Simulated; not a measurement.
**A MgS/LiCl heterostructure: alignment and tunnelling**

Aim: the band alignment of MgS/LiCl and what a thin layer of the second crystal passes. The lead is MgS rock salt(001) and the layer set into it LiCl rock salt(001), on a common net of side 3.698 Å (+0.0 % and +1.6 % against typed lattice constants near PBE's). Layer spacings come from each crystal relaxed along the normal on that net, and the joins take the mean spacing. The first steps treat the bulk crystals alone. r2SCAN has lattice constants of its own, so the true strain differs.

Calculated with an electronic-structure code; r2SCAN DFT, plane waves, PAW files, in the first sound run; inputs show where later runs differ.

The structure was built from a prototype and need not be the compound's stable phase.

### 1. Starting point

Symmetry: Fm-3m, No. 225, cubic system. Conventional cell: a = 5.230 Å, b = 5.230 Å, c = 5.230 Å, α = 90.00°, β = 90.00°, γ = 90.00°. Nearest to S lie 6 Mg at 2.61 to 2.62 Å. Mg has 6 S at 2.61 to 2.62 Å nearest. Farther neighbours and most contacts between anions are not listed.

### 2. Relaxing along the normal, strain 0, crystal MgS rock salt(001)

The crystal is held to the common net and relaxed along the normal.

input.yaml reads:

```yaml
crystal:
  lattice:
    - [3.698, 0.0, 0.0]
    - [0.0, 3.698, 0.0]
    - [0.0, 0.0, 5.2301667724]
  atoms:
    - { symbol: S, position: [0.0, 0.0, 0.0] }
    - { symbol: Mg, position: [0.5, 0.5, 0.0] }
    - { symbol: S, position: [0.5, 0.5, 0.5] }
    - { symbol: Mg, position: [0.0, 0.0, 0.5] }
kpoints:
  mp_grid: { grid: [6, 6, 6] }
scf:
  occupations: { method: fixed }
  max_iter: 120
hamiltonian:
  xc: r2scan
output: {}
relax:
  f_tol: 0.01
  max_steps: 40
  cell: { fix: [a, b, angles] }
```

The run is started by

```sh
> dft run input.yaml --threads 4 --pin off --max-ram 10240MiB --backend cpu --events-out ev --progress --plain --runs-dir out
```

Numbers of over 12 decimals in the logs are rounded to 6 here.

Log:

```text
Engine: dft, aarch64-unknown-linux-gnu
Pseudopotentials: kind: paw
Pseudopotential: S, paw, valence charge 6, recommended cutoff 500 eV (meta_gga), S.paw
Pseudopotential: Mg, paw, valence charge 10, recommended cutoff 500 eV (meta_gga), Mg.paw
Functional definition: r2SCAN
  parameter k0 = 0.174
  parameter k1 = 0.065
  parameter a1 = 4.9479
  exchange = r2scan_x(k0 = k0, k1 = k1, a1 = a1)
  correlation = r2scan_c
Crystal: 4 atoms, lattice volume = 71.524 Å³
Basis set: ecut = 500 eV, 1827 PW (Γ), exchange–correlation on 108×108×160 points (64 copies of the dense FFT grid, shifted against one another)
Bands: 20, of which v1, the nominal top of the filled ones, is band 16 counted from 1 (15 counted from 0)
Symmetry: 32 space group operations
Space group: I4/mmm (ITA 139), of the structure as read, at distance tolerance 4.2e-5 Å
k-points: 40 of 216
Non-local potential: S, projectors of the file, l = 0: 2, l = 1: 2, l = 2: 2
Non-local potential: Mg, projectors of the file, l = 0: 3, l = 1: 2, l = 2: 1
PAW form: soft (Blöchl's): semilocal exchange-correlation on the pseudo side does not see the compensation charge
PAW frozen core: S, regenerated for the run's functional (the file was generated under x = pbe(κ = 0.804, μ = 0.219515), c = pbe(β = 0.066725))
PAW frozen core: Mg, regenerated for the run's functional (the file was generated under x = pbe(κ = 0.804, μ = 0.219515), c = pbe(β = 0.066725))
PAW one-centre angular grid: S, 302 points (default); XC on 160 Gauss nodes
PAW one-centre angular grid: Mg, 302 points (default); XC on 224 Gauss nodes
Initial density: superposition of atomic densities (neutral atoms: chi_scale 0, normalization atom), corrected by the library's trained network
Initial wavefunctions: pseudopotential atomic-orbital guess
Functional: x = r2scan, c = r2scan; τ floored in thin density (d = 2e-4 eV/Å³)
SCF iter   1: F=—  HF=-5671.057816 eV  |F-HF|=—  |Δ(HF+E_count)|=         —  Δρ=6.86e-3  dr2=1.31e-2  dr2_τ=1.39e-2  ethr=1.77e-3  ⟨swp⟩=4.5  Hψ=3630  notcnv=0  defer=72
preconditioner: auto → none  [insulator: Δε(μ)=3.366 eV  Ē_g=10.945 eV  n_scr=14 (ndim 8)  ℏωp=17.6 eV  f_vac=0.000  ε∞_Penn≈3.6]
SCF iter   2: F=—  HF=-5671.146546 eV  |F-HF|=—  |Δ(HF+E_count)|=   8.87e-2  Δρ=2.97e-3  dr2=4.50e-3  dr2_τ=9.97e-5  ethr=4.08e-5  ⟨swp⟩=2.0  Hψ=1847  notcnv=0  defer=79
SCF iter   3: F=—  HF=-5671.147077 eV  |F-HF|=—  |Δ(HF+E_count)|=   5.32e-4  Δρ=8.87e-4  dr2=5.69e-4  dr2_τ=5.46e-5  ethr=1.41e-5  ⟨swp⟩=2.0  Hψ=1190  notcnv=0  defer=80
SCF iter   4: F=—  HF=-5671.146910 eV  |F-HF|=—  |Δ(HF+E_count)|=   1.67e-4  Δρ=1.57e-4  dr2=1.21e-5  dr2_τ=7.04e-7  ethr=1.78e-6  ⟨swp⟩=2.0  Hψ=1185  notcnv=0  defer=76
SCF iter   5: F=—  HF=-5671.146913 eV  |F-HF|=—  |Δ(HF+E_count)|=   3.21e-6  Δρ=1.55e-5  dr2=1.72e-7  dr2_τ=7.62e-9  ethr=3.78e-8  ⟨swp⟩=2.1  Hψ=1211  notcnv=0  defer=1
SCF iter   6: F=-5671.146913 eV  HF=-5671.146913 eV  |F-HF|=4.09e-9  |Δ(HF+E_count)|=   6.68e-8  Δρ=2.81e-6  dr2=4.88e-9  dr2_τ=1.66e-10  ethr=3.13e-10  ⟨swp⟩=4.0  Hψ=2560  notcnv=0
SCF 1 converged in 6 iterations: F = -5671.146913 eV  dr2 = 4.88e-9
  greatest PAW one-centre occupation: 1.000 electrons in one spin orbital (limit 2), on the Mg atom at site 3 (counted from 0), in its partial waves of l = 0
relax step   1: F+E_penalty+E_count = -5671.14691330 eV  Δ(F+E_penalty+E_count) = +0.000e0 eV  max|allowed force component| = 1.102e-28 eV/Å  Δτ_max = 0.0000 Å  P = -1.186 GPa  Ω = 71.524 Å³  fix = [a, b, alpha, beta, gamma]  reactions: a -1.174, b -1.174 GPa  (6 SCF iters, dr2 threshold 1.00e-7 eV, accepted)
Crystal: 4 atoms, lattice volume = 71.172 Å³
Initial density: handed on by an earlier stage of this run
Initial wavefunctions: those handed on with the density
iter 1 solved again at ethr=1.64e-7 eV; its pass at ethr=3.10e-3 eV (dr2=5.24e-5 eV) is discarded
SCF iter   1: F=—  HF=-5671.148597 eV  |F-HF|=—  |Δ(HF+E_count)|=         —  Δρ=3.09e-4  dr2=8.46e-5  dr2_τ=1.21e-4  ethr=1.64e-7  ⟨swp⟩=3.0  Hψ=4121  notcnv=0  defer=80
preconditioner: auto → none  [insulator: Δε(μ)=3.412 eV  Ē_g=10.967 eV  n_scr=14 (ndim 8)  ℏωp=17.6 eV  f_vac=0.000  ε∞_Penn≈3.6]
SCF iter   2: F=—  HF=-5671.148858 eV  |F-HF|=—  |Δ(HF+E_count)|=   2.61e-4  Δρ=1.44e-4  dr2=1.72e-5  dr2_τ=2.49e-7  ethr=1.64e-7  ⟨swp⟩=2.4  Hψ=1504  notcnv=0  defer=80
SCF iter   3: F=—  HF=-5671.148859 eV  |F-HF|=—  |Δ(HF+E_count)|=   1.48e-6  Δρ=3.73e-5  dr2=1.21e-6  dr2_τ=8.75e-8  ethr=5.37e-8  ⟨swp⟩=2.0  Hψ=1120  notcnv=0  defer=80
SCF iter   4: F=-5671.148859 eV  HF=-5671.148859 eV  |F-HF|=4.76e-8  |Δ(HF+E_count)|=   1.91e-7  Δρ=1.38e-5  dr2=7.08e-8  dr2_τ=1.84e-9  ethr=1.25e-9  ⟨swp⟩=4.3  Hψ=2583  notcnv=0
SCF 2 converged in 4 iterations: F = -5671.148859 eV  dr2 = 7.08e-8
relax step   2: F+E_penalty+E_count = -5671.14885921 eV  Δ(F+E_penalty+E_count) = -1.946e-3 eV  max|allowed force component| = 6.629e-29 eV/Å  Δτ_max = 0.0000 Å  P = -0.810 GPa  Ω = 71.172 Å³  energy of the carried Pulay correction = +6.235e-5 eV  fix = [a, b, alpha, beta, gamma]  reactions: a -0.964, b -0.964 GPa  (4 SCF iters, dr2 threshold 4.00e-7 eV, accepted)
Crystal: 4 atoms, lattice volume = 70.925 Å³
Basis set: ecut = 500 eV, 1811 PW (Γ), exchange–correlation on 108×108×160 points (64 copies of the dense FFT grid, shifted against one another)
iter 1 solved again at ethr=8.73e-8 eV; its pass at ethr=3.10e-3 eV (dr2=2.79e-5 eV) is discarded
SCF iter   1: F=—  HF=-5671.149144 eV  |F-HF|=—  |Δ(HF+E_count)|=         —  Δρ=2.23e-4  dr2=4.40e-5  dr2_τ=6.12e-5  ethr=8.73e-8  ⟨swp⟩=3.0  Hψ=4045  notcnv=0  defer=39
automatic band count: iteration 1 solves 19 bands in place of 20: the levels show a gap, and the empty bands left out lie too high to hold charge; the band table lists the bands solved (type scf.n_extra_bands for more)
preconditioner: auto → none  [insulator: Δε(μ)=3.403 eV  Ē_g=10.645 eV  n_scr=14 (ndim 8)  ℏωp=17.6 eV  f_vac=0.000  ε∞_Penn≈3.7]
SCF iter   2: F=—  HF=-5671.149273 eV  |F-HF|=—  |Δ(HF+E_count)|=   1.29e-4  Δρ=1.05e-4  dr2=8.99e-6  dr2_τ=1.34e-7  ethr=8.73e-8  ⟨swp⟩=2.5  Hψ=1470  notcnv=0  defer=40
SCF iter   3: F=—  HF=-5671.149274 eV  |F-HF|=—  |Δ(HF+E_count)|=   1.12e-6  Δρ=2.72e-5  dr2=6.33e-7  dr2_τ=4.60e-8  ethr=2.81e-8  ⟨swp⟩=2.0  Hψ=1080  notcnv=0  defer=40
SCF iter   4: F=-5671.149274 eV  HF=-5671.149274 eV  |F-HF|=2.55e-8  |Δ(HF+E_count)|=   9.75e-8  Δρ=1.02e-5  dr2=3.88e-8  dr2_τ=9.58e-10  ethr=1.25e-9  ⟨swp⟩=4.0  Hψ=2507  notcnv=0
SCF 3 converged in 4 iterations: F = -5671.149274 eV  dr2 = 3.88e-8
relax step   3: F+E_penalty+E_count = -5671.14927410 eV  Δ(F+E_penalty+E_count) = -4.149e-4 eV  max|allowed force component| = 1.049e-28 eV/Å  Δτ_max = 0.0000 Å  P = -0.534 GPa  Ω = 70.925 Å³  energy of the carried Pulay correction = +1.066e-4 eV  fix = [a, b, alpha, beta, gamma]  reactions: a -0.814, b -0.814 GPa  (4 SCF iters, dr2 threshold 4.00e-7 eV, accepted)
Initial wavefunctions: pseudopotential atomic-orbital guess (no wavefunctions were taken with the density)
iter 1 solved again at ethr=2.50e-8 eV; its pass at ethr=3.10e-3 eV (dr2=8.00e-6 eV) is discarded
SCF iter   1: F=—  HF=-5671.149172 eV  |F-HF|=—  |Δ(HF+E_count)|=         —  Δρ=1.33e-5  dr2=4.44e-8  dr2_τ=2.64e-8  ethr=2.50e-8  ⟨swp⟩=3.5  Hψ=5783  notcnv=0  defer=76
preconditioner: auto → none  [insulator: Δε(μ)=3.406 eV  Ē_g=10.985 eV  n_scr=14 (ndim 8)  ℏωp=17.6 eV  f_vac=0.000  ε∞_Penn≈3.6]
SCF iter   2: F=—  HF=-5671.149171 eV  |F-HF|=—  |Δ(HF+E_count)|=   2.67e-7  Δρ=6.35e-6  dr2=9.81e-9  dr2_τ=1.63e-9  ethr=1.39e-10  ⟨swp⟩=2.0  Hψ=1184  notcnv=0  defer=65
SCF iter   3: F=—  HF=-5671.149171 eV  |F-HF|=—  |Δ(HF+E_count)|=   1.70e-8  Δρ=1.06e-6  dr2=5.42e-10  dr2_τ=8.25e-11  ethr=3.07e-11  ⟨swp⟩=2.2  Hψ=1189  notcnv=0  defer=65
SCF iter   4: F=-5671.149171 eV  HF=-5671.149171 eV  |F-HF|=9.09e-12  |Δ(HF+E_count)|=  3.17e-10  Δρ=1.33e-7  dr2=9.33e-12  dr2_τ=6.66e-13  ethr=1.00e-12  ⟨swp⟩=3.5  Hψ=3382  notcnv=0
SCF 4 converged in 4 iterations: F = -5671.149171 eV  dr2 = 9.33e-12
relax step   4: F+E_penalty+E_count = -5671.14917135 eV  Δ(F+E_penalty+E_count) = +1.027e-4 eV  max|allowed force component| = 6.686e-29 eV/Å  Δτ_max = 0.0000 Å  P = -0.534 GPa  Ω = 70.925 Å³  fix = [a, b, alpha, beta, gamma]  reactions: a -0.814, b -0.814 GPa  stress off target by 2.64e-2 GPa on what of the cell is left free  SCF on the basis re-selected at this cell (its energy is not comparable with the rows above)  (4 SCF iters)
basis re-selected at this cell: Δ(F+E_penalty+E_count) = +1.027e-4 eV, ΔP = +0.000 GPa vs the last step (what re-selecting the basis moved, of the pressure what is left beyond the Pulay correction that the steps carried, after the strain that the cell walked since its last selection, with what the two solves' SCF thresholds leave and, on support functions, any second-order correction that the steps lacked; it is no m [...]
SCF converged after 4 iterations
Free energy (F): -5671.149171 eV
Harris-Foulkes:  -5671.149171 eV  (|F-HF|=9.09e-12)
Internal energy: -5671.149171 eV  (E = F + TS)
E sigma→0 (E₀):  -5671.149171 eV
Fermi energy:    6.092400 eV
--- Per-component energies (eV) ---
  E_band       = -701.237036
  E_kinetic    = 369.441052
  E_local      = -3341.277120  (includes V_loc(G=0)·N_el)
  E_nonlocal   = 247.142279
  E_hartree    = 1190.274890
  E_xc         = -241.285275
  E_vxc        = -272.292667  (∫ρ·V_xc dr)
  E_paw        = -1812.524454  (= ΣΔE_a)
  E_vpaw       = -98.774053  (= ΣTr[D̂ρ^β])
  E_aug_tail   = -0.000002  (compensation charges beyond the density's cutoff)
  E_vtau       = 13.973707  (kinetic-family band-sum trace: ∫τ·v_τ [+ j·A + Jᵃ·Aᵃ] dr)
  E_ewald      = -2082.648591
  E_core_change = -0.271950  (= ΣΔE_core)
  E_smearing   = -0.000000  (= −TS)
  E_closure    = 0.000000  (closes the sum)
  Σ components = -5671.149171   (vs F -5671.149171, Δ=0.00e0)
--- Forces (eV/Å), atoms counted from 1 ---
  atom   1  S      0.00000000    -0.00000000     0.00000000
  atom   2  Mg     0.00000000    -0.00000000     0.00000000
  atom   3  S      0.00000000    -0.00000000     0.00000000
  atom   4  Mg    -0.00000000    -0.00000000     0.00000000
  max |Σ_I F_I| component: 8.28e-29 eV/Å
--- Stress (GPa, compression-positive) ---
       -0.813707       0.000000       0.000000
        0.000000      -0.813707       0.000000
        0.000000       0.000000       0.026392
  P = ⅓ Tr σ = -0.5337 GPa (-5.337 kbar)
--- Relaxed structure (3 steps of the walk, 3 accepted, 1 SCFs on fresh bases) ---
  F+E_penalty+E_count = -5671.14917135 eV   max|allowed force component| = 6.686e-29 eV/Å   (the final SCF, on the basis selected at the relaxed cell)
  cell:  # Å, volume = 70.9248 Å³
    - [3.698, 0.0, 0.0]
    - [0.0, 3.698, 0.0]
    - [0.0, 0.0, 5.186377]
  atoms:
    - { symbol: S, position: [0, 0, 0] }
    - { symbol: Mg, position: [0.500000, 0.500000, 0] }
    - { symbol: S, position: [0.500000, 0.500000, 0.500000] }
    - { symbol: Mg, position: [0, 0, 0.500000] }
```

The job ended after 5.7 s (4 threads of Arm Neoverse V2, shared host; peak memory 0.5 GiB).

Step by step:

| step | energy less that of the first step (eV) | largest force component (eV/Å) | pressure (GPa) | volume (Å³) |
| --- | --- | --- | --- | --- |
| 1 | 0.0000 | 0.0000 | -1.19 | 71.52 |
| 2 | -0.0019 | 0.0000 | -0.81 | 71.17 |
| 3 | -0.0024 | 0.0000 | -0.53 | 70.92 |
| 4* | -0.0023 | 0.0000 | -0.53 | 70.92 |

Relaxation steps marked * repeat the geometry before them on a plane-wave basis chosen anew for their cell, so energy and pressure can jump there.

The run keeps the 32 symmetry operations that it works with, so distortions that break them were not tested.

| cell as run | before | after | change |
| --- | --- | --- | --- |
| a (Å) | 3.698 | 3.698 | +0.0 % |
| b (Å) | 3.698 | 3.698 | +0.0 % |
| c (Å) | 5.230 | 5.186 | -0.8 % |
| volume (Å³/atom) | 17.88 | 17.73 | -0.8 % |

Final coordinates:

```xyz
4
Lattice="3.6980 0.0000 0.0000 0.0000 3.6980 0.0000 0.0000 0.0000 5.1864" Properties=species:S:1:pos:R:3 pbc="T T T"
S     0.0000    0.0000    0.0000
Mg    1.8490    1.8490    0.0000
S     1.8490    1.8490    2.5932
Mg    0.0000    0.0000    2.5932
```

This step gave:

* free energy: -5671.1492 eV
* Fermi energy: 6.092 eV
* pressure: -0.5337 GPa

The cell shrank by 0.8 % in volume.

### 3. Band edges, strain 0, crystal MgS rock salt(001)

The band edges of this cell are searched, off the mesh as well.

input.yaml reads:

```yaml
crystal:
  lattice:
    - [3.698, 0.0, 0.0]
    - [0.0, 3.698, 0.0]
    - [0.0, 0.0, 5.1863766892]
  atoms:
    - { symbol: S, position: [0.0, 0.0, 0.0] }
    - { symbol: Mg, position: [0.5, 0.5, 0.0] }
    - { symbol: S, position: [0.5, 0.5, 0.5] }
    - { symbol: Mg, position: [0.0, 0.0, 0.5] }
kpoints:
  mp_grid: { grid: [8, 8, 6] }
  band_path: { path: [VBM, CBM], npoints: 24 }
scf:
  occupations: { method: fixed }
  max_iter: 120
hamiltonian:
  xc: r2scan
output:
  eigenvalues: true
checkpoint:
  write: MgS.run
  compress: false
  write_wavefunctions: false
```

Log:

```text
[...]
Crystal: 4 atoms, lattice volume = 70.925 Å³
Basis set: ecut = 500 eV, 1811 PW (Γ), exchange–correlation on 108×108×160 points (64 copies of the dense FFT grid, shifted against one another)
Bands: 20, of which v1, the nominal top of the filled ones, is band 16 counted from 1 (15 counted from 0)
Symmetry: 32 space group operations
[...]
k-points: 60 of 384
[...]
SCF iter   1: F=—  HF=-5671.059176 eV  |F-HF|=—  |Δ(HF+E_count)|=         —  Δρ=6.87e-3  dr2=1.29e-2  dr2_τ=1.43e-2  ethr=1.77e-3  ⟨swp⟩=4.6  Hψ=5449  notcnv=0  defer=104
[...]
SCF iter   6: F=-5671.150375 eV  HF=-5671.150375 eV  |F-HF|=5.11e-9  |Δ(HF+E_count)|=   6.38e-8  Δρ=3.07e-6  dr2=5.98e-9  dr2_τ=1.96e-10  ethr=3.13e-10  ⟨swp⟩=5.0  Hψ=4172  notcnv=0
SCF 1 converged in 6 iterations: F = -5671.150375 eV  dr2 = 5.98e-9
[...]
NSCF: frozen V_eff on 40 k-points
[...]
SCF converged after 6 iterations
Free energy (F): -5671.150375 eV
[...]
Internal energy: -5671.150375 eV  (E = F + TS)
E sigma→0 (E₀):  -5671.150375 eV
Fermi energy:    6.091835 eV
[...]
--- Band table (eV; the first three rows and the last of 60) ---
  k-point 0: bands = [... 12 lower, 4.3447, 6.0547, 6.0918, 6.0918, 9.4979, 10.6623, 10.9884, 14.5378]
  k-point 1: bands = [... 12 lower, 4.4345, 5.5726, 5.9330, 5.9330, 9.7956, 11.1335, 11.2237, 14.1310]
  k-point 2: bands = [... 12 lower, 4.6936, 4.6936, 5.5432, 5.5432, 10.6355, 11.5642, 12.2076, 13.1725]
  k-point 59: bands = [... 12 lower, 2.8451, 2.8451, 3.7161, 3.7161, 12.0207, 12.0207, 14.7071, 14.7071]
```

Wall time 4.8 s (4 threads); peak memory 0.47 GiB; 18 s of CPU time.

Numbers from this step:

```yaml
free_energy: -5671.1504 eV
gap_on_the_k_mesh: 3.406 eV
gap_on_path: 3.406 eV, by band count; negative where bands overlap
edge_places_on_path: 0, 0 1/A along the path
```

Levels at VBM (eV): -4.24, -1.75, -1.75, -0.04, 0.00, 0.00, 3.41, 4.57, 4.90.

The searched edges give 3.41 eV, as on the mesh.

(Part 1 of 5 ends here.)

[Logs are printed without paths, hosts, clocks, repeated set-up lines and the standing remarks that a program may print on its own settings, such as how far it seeks lower states.]

[Hosts, paths, dates, database ids (printed as entryN), source tags and the programs' standing remarks are cut or masked in the printed files.]
